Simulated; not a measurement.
# Simulated STM of 1T-BiSI, 2 layers, AB, part 2 of 4

Aim: Tersoff-Hamann images and vacuum spectra of 1T-BiSI, 2 layers, AB.

Plane-wave DFT, PBE-D4, built-in PAW (the session's first sound run).

So far. Step 2 (Relaxation): The lattice constant a goes from 4.237 to 4.126 Å.

**3. Band densities for the images**

This step: plane-wave DFT, PBE-D4, built-in PAW; Tersoff-Hamann images.

In the Tersoff-Hamann model the current follows the density of the states between the Fermi level and the bias, at the tip's place. That density is a faint tail, so the mesh is dense, empty bands are added and converged tightly, and narrow windows give the spectrum.

The cell differs from the one that the last finished run ended in (c 49.193 → 27.146 Å).

The input, input.yaml:

```yaml
crystal:
  lattice:
    - [4.1262800455, 0.0, 0.0]
    - [-2.0631400228, 3.5734633425, 0.0]
    - [0.0, 0.0, 27.1458683355]
  atoms:
    - { symbol: I, position: [0.6666666667, 0.3333333333, 0.3131231573] }
    - { symbol: Bi, position: [0.0, 0.0, 0.3936512531] }
    - { symbol: S, position: [0.3333333333, 0.6666666667, 0.443565233] }
    - { symbol: I, position: [0.0, 0.0, 0.5564320303] }
    - { symbol: Bi, position: [0.3333333333, 0.6666666667, 0.6368765608] }
    - { symbol: S, position: [0.6666666667, 0.3333333333, 0.6868768427] }
kpoints:
  mp_grid: { grid: [18, 18, 1] }
hamiltonian:
  xc: pbe
  dispersion: d4
scf:
  occupations: { method: fermi_dirac, width: 0.05 }
  convergence: { dr2_threshold: 1.0e-09 }
  n_extra_bands: 13
efield:
  axis: 3
  dipole_correction: true
  ramp_position: 0.97
  ramp_width: 0.06
output:
  band_densities:
    - { e_range: [-1.0, 0] }
    - { e_range: [-1.5, 0] }
    - { e_range: [-2.5, 0] }
    - { e_range: [0, 1.0] }
    - { e_range: [0, 1.5] }
    - { e_range: [0, 2.5] }
    - { e_range: [-3.0, -2.8] }
    - { e_range: [-2.8, -2.6] }
    - { e_range: [-2.6, -2.4] }
    - { e_range: [-2.4, -2.2] }
    - { e_range: [-2.2, -2.0] }
    - { e_range: [-2.0, -1.8] }
    - { e_range: [-1.8, -1.6] }
    - { e_range: [-1.6, -1.4] }
    - { e_range: [-1.4, -1.2] }
    - { e_range: [-1.2, -1.0] }
    - { e_range: [-1.0, -0.8] }
    - { e_range: [-0.8, -0.6] }
    - { e_range: [-0.6, -0.4] }
    - { e_range: [-0.4, -0.2] }
    - { e_range: [-0.2, 0.0] }
    - { e_range: [0.0, 0.2] }
    - { e_range: [0.2, 0.4] }
    - { e_range: [0.4, 0.6] }
    - { e_range: [0.6, 0.8] }
    - { e_range: [0.8, 1.0] }
    - { e_range: [1.0, 1.2] }
    - { e_range: [1.2, 1.4] }
    - { e_range: [1.4, 1.6] }
    - { e_range: [1.6, 1.8] }
    - { e_range: [1.8, 2.0] }
    - { e_range: [2.0, 2.2] }
    - { e_range: [2.2, 2.4] }
    - { e_range: [2.4, 2.6] }
    - { e_range: [2.6, 2.8] }
    - { e_range: [2.8, 3.0] }
  band_residual_tolerance: 0.0001
  dos: { projected: true, e_range: [-5, 4] }
  write_potential: true
  write_density: true
  volumetric_format: npy
```

Run with:

```
$ dft run input.yaml --threads 4 --pin off --max-ram 6144MiB --backend cpu --events-out ev --progress --plain --runs-dir out
```

Numbers of over 12 decimals in the logs are rounded to 6 here.

What it wrote:

```text
[...]
Crystal: 6 atoms, lattice volume = 400.269 Å³
Basis set: ecut = 420 eV, 7759 PW (Γ)
Bands: 51, of which v1, the nominal top of the filled ones, is band 38 counted from 1 (37 counted from 0)
Symmetry: 6 space group operations
[...]
k-points: 37 of 324 (time reversal used)
[...]
SCF iter   1: F=—  HF=-41627.409566 eV  |F-HF|=—  |Δ(HF+E_count)|=         —  Δρ=1.17e-3  dr2=4.56e-2  ethr=1.77e-3  p=-0.011 e·Å  D=-4.86e-3 V/Å  ΔV_dip=0.13 eV  dr2_dipole=2.44e-2  V_vac-E_F(+/−)=5.17/5.04 eV  ⟨swp⟩=12.5  Hψ=10750  notcnv=0  defer=32
efield: sawtooth ramp at fractional position 0.9700 (set: `efield.ramp_position`, or a place that a band, a saddle search or an elastic batch's reference lends), width 0.0600; the density the first Hamiltonian is built on has a dipole p = -0.011 e·Å; the dipole correction subtracts the counter field D = -4.86e-3 V/Å, which shifts the + side's vacuum level by +0.13 eV against the − side's; the planar-averaged density in the ramp window peaks in size at 1.1e-5 e/Å³
[...]
SCF iter   2: F=—  HF=-41627.419067 eV  |F-HF|=—  |Δ(HF+E_count)|=   9.50e-3  Δρ=1.99e-3  dr2=1.07e-1  ethr=6.00e-5  p=-0.090 e·Å  D=-4.09e-2 V/Å  ΔV_dip=1.11 eV  dr2_dipole=4.68e-2  V_vac-E_F(+/−)=5.74/4.63 eV  ⟨swp⟩=3.0  Hψ=2972  notcnv=0  defer=249
[...]
SCF iter  11: F=-41627.406054 eV  HF=-41627.406054 eV  |F-HF|=1.38e-10  |Δ(HF+E_count)|=   4.67e-9  Δρ=2.56e-7  dr2=5.96e-10  ethr=1.32e-12  p=-0.061 e·Å  D=-2.77e-2 V/Å  ΔV_dip=0.75 eV  dr2_dipole=7.96e-11  V_vac-E_F(+/−)=5.58/4.82 eV  ⟨swp⟩=18.8  Hψ=10170  notcnv=0
SCF 1 converged in 11 iterations: F = -41627.406054 eV  dr2 = 5.96e-10
[...]
SCF converged after 11 iterations
Free energy (F): -41627.406054 eV
[...]
Internal energy: -41627.406054 eV  (E = F + TS)
E sigma→0 (E₀):  -41627.406054 eV
Fermi energy:    0.885641 eV
Dipole field:    D = -0.027740 V/Å  (p = -0.061361 e·Å, saw-weighted, corrected)
Work function:   Φ+ = 5.5775 eV   Φ− = 4.8245 eV
Levels:          The Fermi level and band energies are counted from a zero that moves with the ramp; work functions are not
[...]
--- Band table (eV; the first three rows and the last of 37) ---
  k-point 0: bands = [... 34 lower, -0.5868, -0.3843, -0.3135, -0.3135, 1.6450, 2.0898, 2.5347, 2.5347, ... 9 higher]
  k-point 1: bands = [... 34 lower, -0.5983, -0.3882, -0.3226, -0.2464, 1.7476, 2.1468, 2.5358, 2.5859, ... 9 higher]
  k-point 2: bands = [... 34 lower, -0.6342, -0.3520, -0.3014, -0.1182, 1.8856, 2.2233, 2.6344, 2.7249, ... 9 higher]
  k-point 36: bands = [... 34 lower, -1.3900, -1.2118, -0.5830, -0.3483, 3.1652, 3.2086, 3.6090, 3.6928, ... 9 higher]
--- Band densities, each state counted as filled ---
  window                                       electrons  max residual (eV)  cut levels
  e_range: [-1, 0]                              0.407407             1.7e-6           0
  e_range: [-1.5, 0]                            3.314815             3.6e-6           0
  e_range: [-2.5, 0]                           11.141975             3.6e-6           0
  e_range: [0, 1]                               0.117284             2.7e-5           0
  e_range: [0, 1.5]                             1.290123             3.4e-5           0
  e_range: [0, 2.5]                             6.617284             3.5e-5           0
  e_range: [-3, -2.8]                           0.598765             2.1e-6           0
  e_range: [-2.8, -2.6]                         1.438272             2.6e-6           0
  e_range: [-2.6, -2.4]                         1.283951             2.6e-6           0
  e_range: [-2.4, -2.2]                         1.413580             2.6e-6           0
  e_range: [-2.2, -2]                           1.419753             2.4e-6           0
  e_range: [-2, -1.8]                           1.592593             1.9e-6           0
  e_range: [-1.8, -1.6]                         1.777778             2.0e-6           0
  e_range: [-1.6, -1.4]                         1.401235             2.2e-6           0
  e_range: [-1.4, -1.2]                         1.253086             3.6e-6           0
  e_range: [-1.2, -1]                           1.148148             2.0e-6           0
  e_range: [-1, -0.8]                           0.407407             1.7e-6           0
  e_range: [-0.8, -0.6]                         0.000000                  -           0
  e_range: [-0.6, -0.4]                         0.000000                  -           0
  e_range: [-0.4, -0.2]                         0.000000                  -           0
  e_range: [-0.2, 0]                            0.000000                  -           0
  e_range: [0, 0.2]                             0.000000                  -           0
  e_range: [0.2, 0.4]                           0.000000                  -           0
  e_range: [0.4, 0.6]                           0.000000                  -           0
  e_range: [0.6, 0.8]                           0.006173             1.3e-5           0
  e_range: [0.8, 1]                             0.111111             2.7e-5           0
  e_range: [1, 1.2]                             0.259259             3.2e-5           0
  e_range: [1.2, 1.4]                           0.728395             3.4e-5           0
  e_range: [1.4, 1.6]                           0.629630             3.5e-5           0
  e_range: [1.6, 1.8]                           0.919753             3.3e-5           0
  e_range: [1.8, 2]                             0.790123             3.1e-5           0
  e_range: [2, 2.2]                             1.000000             2.4e-5           0
  e_range: [2.2, 2.4]                           1.506173             2.5e-5           0
  e_range: [2.4, 2.6]                           1.592593             2.4e-5           0
  e_range: [2.6, 2.8]                           1.753086             2.2e-5           0
  e_range: [2.8, 3]                             1.432099             2.4e-5           0
```

Elapsed: 24 s, on 4 threads of Arm Neoverse V2, shared host; peak memory 1.3 GiB.

The column dr2 measures how far the density is from self-consistency, as an energy; F and HF (Harris–Foulkes) agree once it is small.

Numbers from this step:

```yaml
dipole_along_the_normal: -0.06136 e·Å
decay_constant_at_minus_1_v: 1.350 Å⁻¹
decay_constant_at_minus_1p5_v: 1.404 Å⁻¹
decay_constant_at_minus_2p5_v: 1.455 Å⁻¹
decay_constant_at_plus_1_v: 1.126 Å⁻¹
decay_constant_at_plus_1p5_v: 1.090 Å⁻¹
decay_constant_at_plus_2p5_v: 1.090 Å⁻¹
step_between_the_vacuum_levels: 0.7530 eV
```

Tip height over the top atom over a1 and a2. Constant current at the density 6.529e-06 e/Å^3, sample bias +1.5 V.

Values in Å, 12 rows by 16 columns, each cell a mean:
```
3.44 3.44 3.46 3.47 3.49 3.50 3.51 3.52 3.51 3.51 3.50 3.48 3.47 3.45 3.44 3.43
3.45 3.46 3.47 3.49 3.50 3.51 3.51 3.52 3.51 3.50 3.49 3.48 3.46 3.45 3.45 3.45
3.47 3.48 3.49 3.50 3.51 3.52 3.52 3.52 3.51 3.50 3.49 3.48 3.47 3.47 3.46 3.47
3.49 3.50 3.51 3.51 3.52 3.52 3.52 3.52 3.51 3.50 3.50 3.49 3.49 3.49 3.49 3.49
3.51 3.51 3.51 3.52 3.52 3.52 3.52 3.52 3.51 3.51 3.51 3.51 3.51 3.51 3.51 3.51
3.52 3.52 3.51 3.51 3.51 3.51 3.51 3.52 3.52 3.52 3.52 3.53 3.53 3.53 3.52 3.52
3.51 3.51 3.50 3.50 3.50 3.51 3.51 3.52 3.53 3.53 3.54 3.54 3.54 3.54 3.53 3.52
3.50 3.49 3.49 3.49 3.49 3.50 3.51 3.52 3.53 3.54 3.55 3.55 3.54 3.53 3.52 3.51
3.48 3.47 3.47 3.47 3.48 3.49 3.51 3.52 3.54 3.54 3.55 3.54 3.53 3.52 3.51 3.49
3.46 3.45 3.46 3.46 3.48 3.49 3.51 3.52 3.53 3.54 3.54 3.53 3.52 3.50 3.48 3.47
3.44 3.44 3.45 3.46 3.47 3.49 3.51 3.52 3.53 3.53 3.52 3.51 3.50 3.48 3.46 3.45
3.43 3.44 3.45 3.46 3.48 3.49 3.51 3.52 3.52 3.52 3.51 3.49 3.48 3.46 3.45 3.44
```
Columns: a1 from 0 to 0.967; rows upwards: a2 from 0 to 0.967.

Tip height over the top atom over a1 and a2. Constant current at the density 8.259e-09 e/Å^3, sample bias +1 V.

Ten even steps from '0' (3.43 Å) to '9' (3.59 Å), each cell a mean:
```
555444333221111111122333444555
444444443333333333333444444444
444444445555555555544444444444
344445566667777666555444433333
333455667888888776554433332223
223456778999998776543222222222
123456789999998754322111111111
112356789999987543110011111100
012356789998765321000112221100
002356788887643100012233332100
002356788765421000123455443100
012356676643200012356676543200
012455665432000124577877653100
013455554321001246788887643100
123445443210013467889887542100
234444432111123567888875432111
334444332111234567777654321112
344444322111233455555432211123
444444322111123334333221111233
455443322111111111111111122344
555443322110000000000111233444
555444332110000000001122334455
```
Columns: a1 from 0 to 0.967; rows upwards: a2 from 0 to 0.967.

Tip height over the top atom over a1 and a2. Constant current at the density 5.630e-05 e/Å^3, sample bias +2.5 V.

Values in Å, 12 rows by 16 columns, each cell a mean:
```
3.38 3.39 3.41 3.43 3.46 3.48 3.49 3.50 3.50 3.49 3.47 3.45 3.43 3.40 3.39 3.38
3.41 3.41 3.42 3.43 3.45 3.45 3.46 3.46 3.46 3.45 3.44 3.43 3.42 3.41 3.40 3.40
3.45 3.44 3.44 3.44 3.43 3.43 3.43 3.43 3.43 3.44 3.44 3.44 3.45 3.45 3.45 3.45
3.48 3.47 3.45 3.44 3.43 3.42 3.42 3.43 3.44 3.46 3.47 3.49 3.50 3.50 3.50 3.50
3.51 3.48 3.46 3.44 3.43 3.43 3.43 3.45 3.48 3.51 3.53 3.55 3.56 3.56 3.55 3.53
3.52 3.49 3.46 3.44 3.43 3.44 3.46 3.49 3.53 3.56 3.58 3.60 3.60 3.60 3.58 3.56
3.52 3.48 3.45 3.44 3.44 3.46 3.50 3.53 3.57 3.60 3.62 3.63 3.63 3.62 3.59 3.56
3.50 3.46 3.44 3.44 3.45 3.49 3.53 3.57 3.60 3.63 3.64 3.65 3.63 3.61 3.58 3.54
3.46 3.43 3.42 3.44 3.47 3.51 3.55 3.59 3.62 3.64 3.64 3.64 3.62 3.59 3.55 3.50
3.42 3.41 3.41 3.44 3.47 3.52 3.56 3.59 3.61 3.62 3.62 3.61 3.58 3.54 3.50 3.46
3.39 3.39 3.40 3.44 3.48 3.51 3.55 3.57 3.59 3.59 3.58 3.56 3.52 3.49 3.45 3.41
3.37 3.38 3.40 3.44 3.47 3.50 3.53 3.54 3.55 3.54 3.53 3.50 3.47 3.44 3.40 3.38
```
Columns: a1 from 0 to 0.967; rows upwards: a2 from 0 to 0.967.

Tip height over the top atom over a1 and a2. Constant current at the density 2.986e-05 e/Å^3, sample bias -2.5 V.

Values in Å, 12 rows by 16 columns, each cell a mean:
```
3.31 3.32 3.35 3.38 3.42 3.45 3.47 3.48 3.47 3.46 3.44 3.41 3.37 3.34 3.32 3.30
3.35 3.35 3.36 3.37 3.37 3.38 3.39 3.39 3.39 3.38 3.37 3.36 3.36 3.35 3.35 3.35
3.41 3.39 3.37 3.35 3.33 3.32 3.32 3.32 3.33 3.35 3.37 3.40 3.42 3.43 3.43 3.43
3.47 3.43 3.38 3.34 3.30 3.28 3.29 3.31 3.36 3.40 3.44 3.48 3.50 3.51 3.51 3.50
3.51 3.45 3.39 3.33 3.30 3.29 3.32 3.38 3.44 3.50 3.54 3.57 3.59 3.59 3.58 3.55
3.52 3.46 3.39 3.34 3.32 3.34 3.39 3.46 3.53 3.58 3.62 3.65 3.65 3.64 3.62 3.58
3.52 3.44 3.38 3.35 3.36 3.41 3.48 3.54 3.61 3.65 3.68 3.69 3.69 3.67 3.63 3.58
3.49 3.42 3.37 3.36 3.40 3.47 3.54 3.60 3.65 3.69 3.71 3.71 3.70 3.67 3.62 3.56
3.44 3.38 3.36 3.38 3.44 3.51 3.58 3.63 3.68 3.70 3.71 3.70 3.67 3.63 3.57 3.51
3.38 3.34 3.35 3.40 3.47 3.53 3.59 3.64 3.67 3.68 3.68 3.66 3.62 3.57 3.51 3.44
3.32 3.32 3.35 3.41 3.47 3.53 3.58 3.61 3.63 3.63 3.62 3.59 3.54 3.49 3.42 3.36
3.29 3.31 3.35 3.40 3.45 3.50 3.54 3.56 3.57 3.56 3.53 3.50 3.45 3.40 3.35 3.31
```
Columns: a1 from 0 to 0.967; rows upwards: a2 from 0 to 0.967.

Density over a1 and a2. Constant height 3.5 Å over the top atom, sample bias +2.5 V.

Ten even steps from '_' (4.34 × 1e-5 e/Å³) to '@' (7.93 × 1e-5 e/Å³), each cell a mean:
```
__________......::::--------------------::::......__________
________........::::::::--------::::::::::......____________
______............::::::::::::::::::............____________
............................................................
............................................................
::::::::..............................::::::::::::::::::::::
--::::::::......................::::::::--------------------
------::::....................::::::----====================
==----::::................::::::----====++++++******++++++==
====--::::..............::::----====++******######******++++
====--::::............::::----==++++**######%%%%######****++
==----::::..........::::--====++**####%%%%%%@@%%%%%%##****++
==--::::::........::::--====++**##%%%%@@@@@@@@@@%%%%##****++
----::::........::::----==++**##%%%%@@@@@@@@@@@@%%%%##**++==
--::::..........::::--==++**####%%@@@@@@@@@@@@@@%%##**++++==
::::............::----==++**##%%%%@@@@@@@@@@@@%%##****++==--
::............::::--==++++**##%%%%@@@@@@@@%%%%##**++++==--::
....______....::::--==++****####%%%%%%%%%%####**++====--::..
__________....::::--==++++**##############****++==----::....
__________....::::--====++**************++++====--::::....__
__________....::::----====++++++++++++++====----::....______
__________....::::----==================----::::....________
```
Columns: a1 from 0 to 0.967; rows upwards: a2 from 0 to 0.967.

Local density of states 4 A over the top atom against energy, zero at the Fermi level of the run, which the smearing sets inside the gap; values in e/(Å³ eV):

```tsv
energy (eV)	mean over the cell	over S (atom 6)	over Bi (atom 5)
-2.90	5.4e-7	1.1e-6	1.9e-7
-2.70	1.4e-6	2.2e-6	1.0e-6
-2.50	2.5e-6	4.5e-6	1.6e-6
-2.30	3.0e-6	5.1e-6	2.1e-6
-2.10	3.9e-6	7.2e-6	2.8e-6
-1.90	4.4e-6	7.7e-6	3.2e-6
-1.70	3.9e-6	6.9e-6	2.6e-6
-1.50	3.3e-6	5.8e-6	1.7e-6
-1.30	3.9e-6	6.6e-6	2.1e-6
-1.10	5.9e-6	9.8e-6	4.1e-6
-0.90	4.5e-6	7.9e-6	2.9e-6
-0.70	0	0	0
-0.50	0	0	0
-0.30	0	0	0
-0.10	0	0	0
0.10	0	0	0
0.30	0	0	0
0.50	0	0	0
0.70	1.8e-11	1.2e-10	3.4e-11
0.90	1.3e-8	1.4e-8	1.5e-8
1.10	1.4e-6	1.7e-6	1.3e-6
1.30	4.5e-6	5.4e-6	4.7e-6
1.50	1.4e-5	1.4e-5	1.4e-5
1.70	2.0e-5	2.6e-5	1.8e-5
1.90	1.5e-5	2.0e-5	1.3e-5
2.10	1.7e-5	2.2e-5	1.4e-5
2.30	1.6e-5	2.6e-5	1.1e-5
2.50	1.7e-5	2.4e-5	1.3e-5
2.70	2.9e-5	3.5e-5	2.0e-5
2.90	5.0e-5	5.8e-5	3.5e-5
```

States from -2.5 to 0 eV. The planar mean of the window's density by height over the top atom:

```tsv
height over the top atom (Å)	planar mean of the window's density (e/Å³)
1.50	0.00980
1.75	0.00481
2.00	0.00234
2.25	0.00114
2.50	5.5e-4
2.75	2.7e-4
3.00	1.3e-4
3.25	6.2e-5
3.50	3.0e-5
3.75	1.4e-5
4.00	6.9e-6
4.25	3.4e-6
4.50	1.6e-6
4.75	7.9e-7
5.00	3.8e-7
5.25	1.9e-7
5.50	9.1e-8
5.75	4.5e-8
6.00	2.2e-8
6.25	1.1e-8
6.50	5.3e-9
6.75	2.6e-9
7.00	1.3e-9
```

Projected DOS per atom over height of the atomic layer and energy from the Fermi level. Layers: I Bi S I Bi S from below.

Ten even steps from '_' (0.00 states/eV) to '@' (2.98 states/eV), each cell a mean:
```
____________
________....
__::..::@@==
::@@==..**::
..++::__==..
__==....==..
..==..__::__
__..________
____________
____________
____________
____________
..__--++..**
**..==##__==
##__==%%__++
##__====..==
++__==::..--
::..::--::--
--::==::::--
::::::::::::
::::::::::::
..::::..::..
```
Columns: height of the atomic layer (Å) from 8.5 to 18.6 (not evenly spaced); rows upwards: energy from the Fermi level (eV) from -4.97 to 3.92.

Band density in the ca plane at fractional y = 0.000, with atoms of Bi and I within 0.2 Å of it.

Ten even steps from '0' (-0.19 × 1e-3 Å⁻³) to '9' (10.00 × 1e-3 Å⁻³), each cell a mean:
```
00000000000000000000000000002575866521000000
00000000000000000000000000001379887410001110
00000000000000000000000000000247985200011222
00000000000000000000000000000013332000012444
00000000000000000000000000000001110001002566
00000000000000000000000000000000000001002576
00000000000000000000000000000011221000002455
00000000000000000000000000000135653100012332
00000000000000000000000000001369997310001111
00000000000000000000000000001477767521000000
00000000000000000000000000002575965631000000
```
Columns run along c (16.0 Å, from fractional 0.12 to 0.71 of the cell), rows up along a (4.1 Å). Atoms in or near the plane, at fractional coordinates: Bi at (0.39, 0.00), I at (0.56, 0.00).

Band density in the ca plane at fractional y = 0.000, with atoms of Bi and I within 0.2 Å of it.

Values in units of 1e-2 Å⁻³, 6 rows by 16 columns, each cell a mean:
```
0.0 0.0 0.0 0.0 0.1 0.1 1.4 0.9 0.5 0.1 1.7 7.0 5.8 1.3 0.4 0.4
0.0 0.0 0.0 0.0 0.4 0.7 0.5 0.7 0.5 0.5 0.9 6.5 5.3 0.8 0.6 1.4
0.0 0.0 0.0 0.1 0.9 1.8 0.5 0.4 1.6 1.1 0.3 1.1 0.8 0.7 0.8 2.9
0.0 0.0 0.0 0.1 0.8 1.6 0.4 0.4 1.3 1.0 0.4 1.9 1.5 0.7 0.8 2.6
0.0 0.0 0.0 0.0 0.3 0.5 0.7 1.1 0.4 0.3 1.2 8.0 6.6 0.9 0.5 1.0
0.0 0.0 0.0 0.0 0.1 0.1 1.4 0.4 0.5 0.1 1.7 5.9 4.8 1.3 0.3 0.3
```
Columns run along c (16.0 Å, from fractional 0.12 to 0.71 of the cell), rows up along a (4.1 Å). Atoms in or near the plane, at fractional coordinates: Bi at (0.39, 0.00), I at (0.56, 0.00).

Band density in the ca plane at fractional y = 0.000, with atoms of Bi and I within 0.2 Å of it.

Values in Å⁻³, 6 rows by 16 columns, each cell a mean:
```
0.00 0.00 0.00 0.00 0.00 0.00 0.01 0.01 0.04 0.03 0.01 0.01 0.13 0.21 0.18 0.03
0.00 0.00 0.00 0.00 0.00 0.01 0.04 0.05 0.03 0.02 0.03 0.02 0.06 0.19 0.11 0.02
0.00 0.00 0.00 0.00 0.00 0.01 0.09 0.12 0.03 0.02 0.06 0.03 0.01 0.04 0.02 0.02
0.00 0.00 0.00 0.00 0.00 0.01 0.08 0.10 0.02 0.02 0.05 0.03 0.02 0.06 0.04 0.02
0.00 0.00 0.00 0.00 0.00 0.01 0.03 0.04 0.03 0.03 0.02 0.01 0.08 0.22 0.15 0.02
0.00 0.00 0.00 0.00 0.00 0.00 0.01 0.01 0.04 0.03 0.01 0.01 0.14 0.20 0.18 0.03
```
Columns run along c (16.0 Å, from fractional 0.06 to 0.65 of the cell), rows up along a (4.1 Å). Atoms in or near the plane, at fractional coordinates: Bi at (0.39, 0.00), I at (0.56, 0.00).

Over the biases and setpoints the corrugation runs from 0.12 to 0.52 Å.

(Part 2 of 4 ends here.)

[Logs are printed without paths, hosts, clocks, repeated set-up lines and the standing remarks that a program may print on its own settings, such as how far it seeks lower states.]

[Hosts, paths, dates, database ids (printed as entryN), source tags and the programs' standing remarks are cut or masked in the printed files.]
